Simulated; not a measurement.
# Quasiparticle gap of WSe2 (layered bulk) (P6_3/mmc), part 3 of 3

Aim: the quasiparticle gap of WSe2 (layered bulk) (P6_3/mmc), starting from PBEsol.

PBEsol, then G0W0 on it, plane waves, PAW. Known limits of the many-body steps: finite bands, screening cutoff and k mesh; no spin-orbit coupling in G0W0.

So far. Step 3 (Bands along the symmetry lines): Over mesh and path the gap is 0.706 eV, from k = Γ to k = (0.167, 0.167, 0.000). The least direct gap found is 1.653 eV, at k = (0.333, 0.333, 0.000). The pressure in this cell is 4 GPa; the cell is kept. Step 4 (The quasiparticle correction): Over 16 of 24 irreducible mesh points the G0W0 gap is 1.134 eV, from k = Γ to k = (0.111, 0.222, 0.000). The PBEsol gap of this run on the mesh is 0.825 eV. The relaxed cell has a = 3.231, c = 12.414 Å (conventional setting).

## (5) Spin-orbit coupling

This run has two-component orbitals with spin-orbit coupling.

This step: DFT, PBEsol with spin-orbit coupling, plane waves, PAW; PAW set soft_1.

input.yaml reads:

```yaml
crystal:
  lattice:
    - [3.2306754271, 0.0, 0.0]
    - [-1.6153377135, 2.7978469912, 0.0]
    - [0.0, 0.0, 12.4136638]
  atoms:
    - { symbol: W, position: [0.3333333333, 0.6666666667, 0.25] }
    - { symbol: Se, position: [0.6666666667, 0.3333333333, 0.3854146476] }
    - { symbol: Se, position: [0.6666666667, 0.3333333333, 0.1145853524] }
    - { symbol: W, position: [0.6666666667, 0.3333333333, 0.75] }
    - { symbol: Se, position: [0.3333333333, 0.6666666667, 0.8854146476] }
    - { symbol: Se, position: [0.3333333333, 0.6666666667, 0.6145853524] }
kpoints:
  mp_grid: { grid: [12, 12, 2] }
  band_path:
    path:
      - [0.0, 0.0, 0.0]
      - [0.5, 0.0, 0.0]
      - [0.33333333, 0.33333333, 0.0]
      - [0.0, 0.0, 0.5]
      - [0.5, 0.0, 0.5]
      - [0.33333333, 0.33333333, 0.5]
      - [0.1666666667, 0.1666666667, 0.0]
    npoints: 1
hamiltonian:
  xc: pbesol
  pseudopotentials: { kind: paw_fr, paw: { folder: soft_1 }, xc_functional: pbe }
scf:
  occupations: { method: fermi_dirac, width: 0.02 }
  n_extra_bands: 12
magnetization:
  noncollinear: true
  spin_orbit: true
output:
  eigenvalues: true
  forces: true
  stress: true
```

The run is started by

```bash
dft run input.yaml --threads 3 --pin off --max-ram 92160MiB --backend cuda --events-out ev --progress --plain --runs-dir out --devices 1 --max-vram 13GiB
```

Numbers of over 12 decimals in the logs are rounded to 6 here.

The log of the run:

```text
[...]
GPUs: using 1 of 1 available (devices: 1).
[...]
non-collinear run that drives no moment, with spin-orbit: no starting moment large enough to seed its density (crystal.atoms[].spin), no starting occupations that ask for one, no magnetisation constraint and no magnetic field, so the semilocal B_xc is pinned to zero
[...]
GPU FFT provider: cuFFT
GPU libraries: cuBLAS 13.8.2, cuFFT 12.4.0, cuSOLVER 12.3.4
Crystal: 6 atoms, lattice volume = 112.206 Å³
Basis set: ecut = 420 eV, 2249 PW (Γ), exchange–correlation on 48×48×180 points (8 copies of the dense FFT grid, shifted against one another)
Bands: 104, of which v1, the nominal top of the filled ones, is band 92 counted from 1 (91 counted from 0)
Symmetry: 24 space group operations + 24 with time reversal
[...]
k-points: 38 of 288
Projection manifold: j_resolved (fully-relativistic pseudo-atomic orbitals)
[...]
GPU buffer pool allocated for 51840 grid points (all kernels)
[...]
SCF iter   1: F=—  HF=-42265.664234 eV  |F-HF|=—  |Δ(HF+E_count)|=         —  Δρ=3.93e-2  dr2=6.52e0  dr2_m=0.00e0 (ungated)  ethr=3.10e-3  |M|=0.00e0 ∫|m|=0.00e0 μB  |m|>n=0.0e0 m-floor=0.0e0 τ_xc=0.0e0  β_m=0.30  ⟨swp⟩=5.6  Hψ=9373  notcnv=0
[...]
spin=Noncollinear: Resta preconditioning applied to the charge; magnetization (m_x, m_y, m_z) channels mix plain (no charge-response kernel on spin).
[...]
Absolute magnetization: 0.0000 μB (∫|m|)
  site 0: m = (+0.0000, +0.0000, +0.0000) μB, |m| = 0.0000 μB  (R = 1.04 Å)
  site 1: m = (+0.0000, +0.0000, +0.0000) μB, |m| = 0.0000 μB  (R = 1.04 Å)
  site 2: m = (+0.0000, +0.0000, +0.0000) μB, |m| = 0.0000 μB  (R = 1.04 Å)
  site 3: m = (+0.0000, +0.0000, +0.0000) μB, |m| = 0.0000 μB  (R = 1.04 Å)
  site 4: m = (+0.0000, +0.0000, +0.0000) μB, |m| = 0.0000 μB  (R = 1.04 Å)
  site 5: m = (+0.0000, +0.0000, +0.0000) μB, |m| = 0.0000 μB  (R = 1.04 Å)
Free energy (F): -42264.381745 eV
[...]
Internal energy: -42264.381745 eV  (E = F + TS)
E sigma→0 (E₀):  -42264.381745 eV
Fermi energy:    14.354507 eV
[...]
--- Forces (eV/Å), atoms counted from 1 ---
  atom   1  W     -0.00000000     0.00000000     0.00000000
  atom   2  Se     0.00000000    -0.00000000    -0.00324070
  atom   3  Se     0.00000000    -0.00000000     0.00324070
  atom   4  W      0.00000000    -0.00000000     0.00000000
  atom   5  Se    -0.00000000     0.00000000    -0.00324070
  atom   6  Se    -0.00000000     0.00000000     0.00324070
  max |Σ_I F_I| component: 3.06e-17 eV/Å
--- Stress (GPa, compression-positive) ---
        4.120708       0.000000       0.000000
       -0.000000       4.120708       0.000000
        0.000000       0.000000       4.328853
  P = ⅓ Tr σ = 4.1901 GPa (41.901 kbar)
--- Band table (eV; the first three rows and the last of 38) ---
  k-point 0: bands = [... 88 lower, 13.1837, 13.1837, 14.0523, 14.0523, 16.4710, 16.4710, 16.5653, 16.5653, ... 8 higher]
  k-point 1: bands = [... 88 lower, 13.8478, 13.8478, 13.8478, 13.8478, 16.4863, 16.4863, 16.4863, 16.4863, ... 8 higher]
  k-point 2: bands = [... 88 lower, 13.2904, 13.2904, 13.8215, 13.8215, 16.3557, 16.3557, 16.4219, 16.4219, ... 8 higher]
  k-point 37: bands = [... 88 lower, 13.2807, 13.2807, 13.6948, 13.6948, 15.3406, 15.3406, 15.4034, 15.4034, ... 8 higher]
[key lines of the parts left out:]
SCF converged after 9 iterations
Magnetization: |M| = 0.0000 μB,  M = (+0.0000, +0.0000, +0.0000) μB
```

The job ended after 17 s (1 × NVIDIA H100 80GB HBM3 (shared by 6 runs) with 3 threads of AMD EPYC 7R13 (Zen 3), shared host; peak memory 1.1 GiB; 27 s of CPU time).

Numbers from this step:

| Quantity | Value |
| --- | --- |
| pressure | 4.190 GPa |
| gap | 0.6405 eV |
| valence top at | Γ |
| conduction bottom at | k = (0.167, 0.167, 0.000) |
| least direct gap | 1.356 eV |

Over mesh and listed points the gap is 0.640 eV, from k = Γ to k = (0.167, 0.167, 0.000). The least direct gap found is 1.356 eV, at k = (0.333, 0.333, 0.000). The pressure in this cell is 4 GPa; the cell is kept. PBEsol+SOC against PBEsol: 0.640 − 0.706 = −0.066 eV, with the same mesh, set of files (read in its fully relativistic form for the spin-orbit run) and cutoff, and both edges at the same k points. The spin-orbit run sees mesh and listed points alone, so its gap is an upper bound: the coupling can move an edge off these points, and the change over the zone, its sign included where it is small, is not known.

## (6) The runs together

Each gap is the least one over the points named; times are wall times on shared hosts, not benchmarks. A G0W0 time includes the run's own self-consistent start. Runs with listed points see these and the mesh alone, so an edge that moves elsewhere is missed. Rows marked * are further runs, not shown as steps, whose inputs differ from the G0W0 step on the same start in the columns given; solver thresholds can differ too.

```csv
level,mesh,"files, cutoff","bands summed, screening",points,gap (eV),valence top,conduction bottom,least direct gap (eV),time
PBEsol,12×12×2,"soft_1 PAW, 420 eV",-,mesh and path,0.706,Γ,"(0.167, 0.167, 0.000)",1.653,11 s
PBEsol+SOC,12×12×2,"soft_1 PAW, 420 eV",-,mesh and listed points,0.640,Γ,"(0.167, 0.167, 0.000)",1.356,17 s
G0W0@PBEsol*,9×9×2,"soft_1 PAW, 420 eV","164, 60 eV",16 of 24 irreducible mesh points,1.035,Γ,"(0.111, 0.222, 0.000)",1.876,53 s
G0W0@PBEsol,9×9×2,"soft_1 PAW, 420 eV","514, 150 eV",16 of 24 irreducible mesh points,1.134,Γ,"(0.111, 0.222, 0.000)",1.994,2.2 min
```

Computed less measured, in eV, for the reports listed at the start; nothing is added to the computed values:

```csv
row,computed (eV),1.65 eV (2017),1.3 eV (2019),1.614 eV (2024)
"PBEsol, gap",0.706,−0.944,−0.594,−0.908
"PBEsol+SOC, gap",0.640,−1.010,−0.660,−0.974
"G0W0@PBEsol, gap",1.134,−0.516,−0.166,−0.480
"G0W0@PBEsol, least direct gap",1.994,+0.344,+0.694,+0.380
```

## (7) Results

- PBEsol gap over mesh and path: 0.706 eV, from k = Γ to k = (0.167, 0.167, 0.000)
- G0W0@PBEsol gap over 16 of 24 irreducible mesh points: 1.134 eV, from k = Γ to k = (0.111, 0.222, 0.000)
- PBEsol+SOC gap over mesh and listed points: 0.640 eV
- GW settings: 9×9×2 mesh, 468 empty bands, screening to 150 eV, PAW set soft_1 files
- known limits: finite bands, screening cutoff and k mesh; no spin-orbit coupling in G0W0

What this shows: Over 16 of 24 irreducible mesh points the G0W0 gap is 1.134 eV, from k = Γ to k = (0.111, 0.222, 0.000). The PBEsol gap of this run on the mesh is 0.825 eV. The two states that bound the G0W0 gap lie that far apart at the start, so the correction of the gap is 1.134 − 0.825 = +0.309 eV. The valence state moves by 13.858 − 13.984 = −0.126 eV and the conduction state by 14.992 − 14.809 = +0.183 eV, on the run's own scale; with 164 bands the edge states move by +0.411 and +0.621 eV, so the split between the edges depends on the bands and cutoff. Over mesh and path, PBEsol puts the conduction bottom at k = (0.167, 0.167, 0.000), where no G0W0 correction was computed. The G0W0 gap over the whole zone is therefore not known from this run; at its settings it can only be equal to or under the 1.134 eV found, and no correction is carried over from another point. For the start itself the gap is 0.706 eV over mesh and path and 0.825 eV on the mesh of the G0W0 run, in runs that differ in mesh (12×12×2 and 9×9×2). From 164 bands and 60 eV to 514 bands and 150 eV the gap moves by 1.134 − 1.035 = +0.099 eV; bands and screening cutoff rise together, so their parts are not told apart. Two runs can't test a law of convergence, so the limit is not known. PBEsol+SOC against PBEsol: 0.640 − 0.706 = −0.066 eV, with the same mesh, set of files (read in its fully relativistic form for the spin-orbit run) and cutoff, and both edges at the same k points. The spin-orbit run sees mesh and listed points alone, so its gap is an upper bound: the coupling can move an edge off these points, and the change over the zone, its sign included where it is small, is not known. What spin-orbit coupling does to the G0W0 levels was not computed, so no sum with the G0W0 gap is formed. Against experiment, G0W0@PBEsol at 1.134 eV lies −0.516 eV from 1.65 eV (2017), −0.166 eV from 1.3 eV (2019) and −0.480 eV from 1.614 eV (2024). The reports themselves run from 1.3 eV to 1.65 eV. The differences hold parts that these runs do not separate: finite bands, cutoffs and mesh, points of the zone that were not corrected, the start of G0W0, spin-orbit coupling missing from it, static nuclei, no electron-hole attraction, a cell that is not a measured one, and what each experiment reads as the gap. How much each gives is not known from the steps shown. The G0W0 runs are scalar-relativistic. No pair of G0W0 runs that differ in the mesh alone is shown (9×9×2 is a supercell whose nearest images lie 25 Å apart), so the error from the mesh is not known here. G0W0 is shown with one set of atomic data (soft_1 PAW), so the error from the files is not known here.

[Paths, hosts, dates, memory and timing lines, banners, echoed tables and standing remarks are left out of the program output.]

[Logs are printed without paths, hosts, clocks, repeated set-up lines and the standing remarks that a program may print on its own settings, such as how far it seeks lower states.]

[Runs of the session that timed out or met a known fault of the program may be left out.]

[Cells called generated may have been cut or substituted from an entry of the Crystallography Open Database or the Materials Project.]

[Hosts, paths, dates, database ids (printed as entryN), source tags and the programs' standing remarks are cut or masked in the printed files.]

[Where an RPA ε∞ is given, it is that of the G0W0 mesh and is not shown converged in it. Names of k-points follow the symmetry that the program found, which can be lower than the space group named. Band edges on a path are those of the sampled points; other points can move an edge, and change direct to indirect where valleys lie close.]

[Hybrid gaps are those of their k-mesh and are not shown converged in it.]
